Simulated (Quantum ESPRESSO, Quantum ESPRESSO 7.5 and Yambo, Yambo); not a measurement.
# Excitons of GaN (honeycomb monolayer) on ever denser meshes

Wanted: excitons and ε₂ of GaN (honeycomb monolayer), with cost.

Main program and level: Quantum ESPRESSO 7.5 and Yambo 5.3.0; PBE and many-body steps on it, plane waves.

**1. Set-up**

The cell holds 2 atoms: 1 Ga and 1 N. Its edges and angles: a = 3.214 Å, b = 3.214 Å, c = 14.000 Å, α = 90.0°, β = 90.0°, γ = 120.0°. Vacuum lies along c.

The structure was relaxed with PBE. The runs that relaxed it are not among those shown.

**2. Empty states on the mesh, 6×6×1 mesh, 71 bands**

This step: Quantum ESPRESSO 7.5; DFT, PBE, plane waves, norm-conserving pseudopotentials.

The sums over transitions need many empty states on a uniform mesh; this step solves for them.

Contents of pw.in:

```
&control
  calculation = 'nscf'
  prefix = 'x'
  outdir = 'o'
  pseudo_dir = 'pseudo'
/
&system
  ibrav = 0
  nat = 2
  ntyp = 2
  ecutwfc = 104.0
  nbnd = 71
  force_symmorphic = .true.
/
&electrons
  conv_thr = 1e-9
  electron_maxstep = 80
  diago_full_acc = .true.
  diago_thr_init = 5e-6
/
ATOMIC_SPECIES
  Ga 69.723 Ga.upf
  N 14.007 N.upf
CELL_PARAMETERS angstrom
  3.2137349432 0.0000000002 0.0000000000
  -1.6068674718 2.7831761017 0.0000000000
  0.0000000000 0.0000000000 14.0000000000
ATOMIC_POSITIONS crystal
  Ga 0.3333333333 0.6666666667 0.5000451249
  N 0.6666666667 0.3333333333 0.4999548751
K_POINTS automatic
  6 6 1 0 0 0
```

Started as:

```bash
$ OMP_NUM_THREADS=1 mpirun -n 8 pw.x -nk 4 -in pw.in > pw.out
```

The program printed:

```text
Program PWSCF v.7.5 starts

     This program is part of the open-source Quantum ESPRESSO suite
     for quantum simulation of materials; please cite
         "P. Giannozzi et al., J. Phys.:Condens. Matter 21 395502 (2009);
         "P. Giannozzi et al., J. Phys.:Condens. Matter 29 465901 (2017);
         "P. Giannozzi et al., J. Chem. Phys. 152 154105 (2020);
     in publications or presentations arising from this work. More details at

     Atomic positions and unit cell read from directory:
     o/x.save/

     Message from routine setup:
[...]
25.7479  26.1674  26.5948  27.0999  27.2206  27.3136  27.5961  28.0244
    28.7020  29.5783  30.0654  30.3471  30.6045  31.3596  31.4663  31.5633
    31.7784  32.9421  33.1120  33.6391  33.7464  34.3929  34.6387

          k = 0.0000-0.5774 0.0000 ( 15148 PWs)   bands (ev):

     [... further k-points ...]

     highest occupied, lowest unoccupied level (ev):    -2.2617   -0.1006

     XML data file, pseudopotentials, collected wavefunctions

=------------------------------------------------------------------------------=
   JOB DONE.
=------------------------------------------------------------------------------=
```

Elapsed: 10 s, on 8 MPI ranks of Arm Neoverse V1, shared host; peak memory 0.81 GiB.

Numbers from this step:

| Item | Value |
| --- | --- |
| gap | 2.161 eV |
| k of the valence top | 0.3333, 0.3333, 0 |
| k of the conduction bottom | 0, 0, 0 |
| least direct gap | 2.484 eV |
| k points computed | 7 |
| lowest point of the top converged band, above the valence top | 33.48 eV |

On this mesh the gap is 2.161 eV.

The density comes from a self-consistent run that is not shown.

**3. Conversion and set-up**

This step: Yambo 5.3.0; conversion and set-up on PBE, plane waves, norm-conserving pseudopotentials.

The states are converted to the many-body program's format and the q mesh is built.

Started as:

```bash
$ (cd o/x.save; p2y > p2y.log; mv SAVE ../..); yambo > setup.log
```

The program printed:

```text
 Yambo, version 5.3.0

 [02] CORE Variables Setup
 =========================

  [02.01] Unit cells
  ==================

  Cell kind             :  HCP
  Atoms in the cell     :  Ga  N
  number of Ga atoms    :  1
  number of N  atoms    :  1

  List of atomic masses
  Mass of Ga    :  69.72300
  Mass of N     :  14.00700

  List of atomic coordinates    : [cc]
  Ga1       : -0.55562E-09   3.5063       13.229      order 1
  N1       :   3.03654   1.75315  13.22689  order 2

  Alat factors          :   6.07308   5.25944  26.45617 [a.u.]
  Direct lattice volume :  845.0363 [a.u.]
[...]
BZ  Q-points                                      :   36

 K/Q-points units:
 rlu = crystal or reduced units; cc = cartesian coordinates; iku = interal k-units

 Q [1]          [rlu]:  0.000000  0.000000  0.000000
 Q [2]          [rlu]:  0.11629E-16  0.16667       0.0000
 Q [3]          [rlu]:  0.23257E-16  0.33333       0.0000
 Q [4]          [rlu]: -0.34886E-16 -0.50000       0.0000
 Q [5]          [rlu]:  0.166667  0.166667  0.000000
 Q [6]          [rlu]:  0.166667  0.333333  0.000000
 Q [7]          [rlu]:  0.333333  0.333333  0.000000

  [03.01] X indexes
  =================

   [03.01.01] Sigma indexes
   ========================

 [06] Game Over & Game summary
```

**4. Screening and self-energy, 6×6×1 mesh, 71 bands, screening to 108.8 eV**

G0W0 replaces the xc potential by the self-energy, built once from these orbitals. Only a window of levels is corrected, while the sums run over the empty bands that the input names.

This step: G0W0 on PBE, plane waves, norm-conserving pseudopotentials.

Contents of gw1.in:

```
HF_and_locXC
gw0
dyson
ppa
em1d
rim_cut
rim_w
RandQpts= 3000000
RandGvec= 100 RL
CUTGeo= "slab z"
RandGvecW= 9 RL
EXXRLvcs= 104 Ry
VXCRLvcs= 416 Ry
Chimod= "HARTREE"
% BndsRnXp
 1 | 71 |
%
NGsBlkXp= 8 Ry
% LongDrXp
 1 | 1 | 0 |
%
% GbndRnge
 1 | 71 |
%
DysSolver= "n"
ExtendOut
PPAPntXp= 27.21138 eV
% QPkrange
 7 | 7 | 12 | 15 |
 1 | 1 | 12 | 15 |
%
```

Started as:

```bash
$ OMP_NUM_THREADS=2 mpirun -n 4 yambo -F gw1.in -J gw1 -C gw1 > gw1.log
```

The program printed:

```text
 Yambo, version 5.3.0

 [02] CORE Variables Setup
 =========================

  [... cell, symmetries and grids as in the set-up ...]

  [02.05] Energies & Occupations
  ==============================

  [X] === General ===
  [X] Electronic Temperature                        :  0.000000  0.000000 [eV K]
  [X] Bosonic    Temperature                        :  0.000000  0.000000 [eV K]
  [X] Finite Temperature mode                       : no
  [X] El. density                                   :  0.20763E+24 [cm-3]
[...]
QP @ state[ 1 ] b range                          :  12  15
  QP @ state[ 2 ] K range                          :   7   7
  QP @ state[ 2 ] b range                          :  12  15
  GF energies kind                                 : Perdew, Burke & Ernzerhof(X)+Perdew, Burke & Ernzerhof(C)
  GF WF`s kind                                     : Perdew, Burke & Ernzerhof(X)+Perdew, Burke & Ernzerhof(C)
  Xs energies kind                                 : Perdew, Burke & Ernzerhof(X)+Perdew, Burke & Ernzerhof(C)
  Xs WF`s kind                                     : Perdew, Burke & Ernzerhof(X)+Perdew, Burke & Ernzerhof(C)

 [14] Game Over & Game summary
```

Numbers from this step:

```
G0W0 gap on the points computed              : 4.141 eV
starting gap on the mesh                     : 2.161 eV
k of the valence top                         : 0.3333, 0.3333, 0
k of the conduction bottom                   : 0, 0, 0
least direct G0W0 gap on the computed points : 4.377 eV
```

The gap on the mesh goes from 2.16 eV to 4.14 eV, a correction of +1.98 eV.

The gap opens by 1.979 eV; the next steps shift the empty bands rigidly by 1.893 eV, the correction at the start's least direct gap. The exciton steps add spin-orbit coupling, which this shift does not hold.

**5. Empty states on the mesh, 6×6×1 mesh, 54 bands**

This step: Quantum ESPRESSO 7.5; DFT, PBE with spin-orbit coupling, plane waves, norm-conserving pseudopotentials.

pw.in: that of step 2 with these lines changed.

```diff
@@ -11,4 +11,6 @@
   ecutwfc = 104.0
-  nbnd = 71
+  nbnd = 54
   force_symmorphic = .true.
+  noncolin = .true.
+  lspinorb = .true.
 /
```

Started as:

```bash
$ OMP_NUM_THREADS=1 mpirun -n 8 pw.x -nk 4 -in pw.in > pw.out
```

The program printed:

```text
[banner, memory and clock lines left out]
Program PWSCF v.7.5 starts

     Atomic positions and unit cell read from directory:
     o/x.save/

     Message from routine setup:
     using ibrav=0 with symmetry is DISCOURAGED, use correct ibrav instead

     bravais-lattice index     =            0
     lattice parameter (alat)  =       6.0731  a.u.
     unit-cell volume          =     845.0363 (a.u.)^3
     number of atoms/cell      =            2
     number of atomic types    =            2
     number of electrons       =        26.00
[...]
13.8974  13.8974  15.3780  15.3781  15.5159  15.5160

          k =-0.0000 0.3849 0.0000 ( 15145 PWs)   bands (ev):

  -144.2809-144.2809 -97.4818 -97.4818 -93.9327 -93.9327 -93.7735 -93.7735
[...]
5.6180   5.6183   5.7121   5.7124   7.2272   7.2273   8.1832   8.1833
     9.5865   9.5866  10.3063  10.3064  11.0331  11.0331  11.9916  11.9917
    12.2441  12.2441  12.3001  12.3001  13.8950  13.8950

          k = 0.0000-0.5774 0.0000 ( 15148 PWs)   bands (ev):

     [... further k-points ...]

     highest occupied, lowest unoccupied level (ev):    -2.2572   -0.0989

     XML data file, pseudopotentials, collected wavefunctions
```

It took 22 s on 8 MPI ranks; peak memory 1.1 GiB; 2.1 min of CPU time.

This step gave:

| Property | Result |
| --- | --- |
| gap | 2.158 eV |
| k of the valence top | 0.3333, 0.3333, 0 |
| k of the conduction bottom | 0, 0, 0 |
| least direct gap | 2.478 eV |
| k points computed | 7 |
| lowest point of the top converged band, above the valence top | 13.81 eV |

On this mesh the gap is 2.158 eV.

The density comes from a self-consistent run that is not shown, made with spin-orbit coupling and fully relativistic files.

**6. Conversion and set-up**

This step: Yambo 5.3.0; conversion and set-up on PBE with spin-orbit coupling, plane waves, norm-conserving pseudopotentials.

Started as:

```bash
$ (cd o/x.save; p2y > p2y.log; mv SAVE ../..); yambo > setup.log
```

The program printed:

```text
 Yambo, version 5.3.0

 [02] CORE Variables Setup
 =========================

  [02.01] Unit cells
  ==================

  Cell kind             :  HCP
  Atoms in the cell     :  Ga  N
  number of Ga atoms    :  1
  number of N  atoms    :  1

  List of atomic masses
  Mass of Ga    :  69.72300
  Mass of N     :  14.00700

  List of atomic coordinates    : [cc]
  Ga1       : -0.55562E-09   3.5063       13.229      order 1
  N1       :   3.03654   1.75315  13.22689  order 2

  Alat factors          :   6.07308   5.25944  26.45617 [a.u.]
  Direct lattice volume :  845.0363 [a.u.]
[...]
BZ  Q-points                                      :   36

 K/Q-points units:
 rlu = crystal or reduced units; cc = cartesian coordinates; iku = interal k-units

 Q [1]          [rlu]:  0.000000  0.000000  0.000000
 Q [2]          [rlu]:  0.11629E-16  0.16667       0.0000
 Q [3]          [rlu]:  0.23257E-16  0.33333       0.0000
 Q [4]          [rlu]: -0.34886E-16 -0.50000       0.0000
 Q [5]          [rlu]:  0.166667  0.166667  0.000000
 Q [6]          [rlu]:  0.166667  0.333333  0.000000
 Q [7]          [rlu]:  0.333333  0.333333  0.000000

  [03.01] X indexes
  =================

   [03.01.01] Sigma indexes
   ========================

 [06] Game Over & Game summary
```

(Continued in part 2 of 4.)

[Paths, hosts, dates, memory and timing lines, banners, echoed tables and standing remarks are left out of the program output.]

[Logs are printed without paths, hosts, clocks, repeated set-up lines and the standing remarks that a program may print on its own settings, such as how far it seeks lower states.]

[Runs of the session that timed out or met a known fault of the program may be left out.]

[Hosts, paths, dates, database ids (printed as entryN), source tags and the programs' standing remarks are cut or masked in the printed files.]
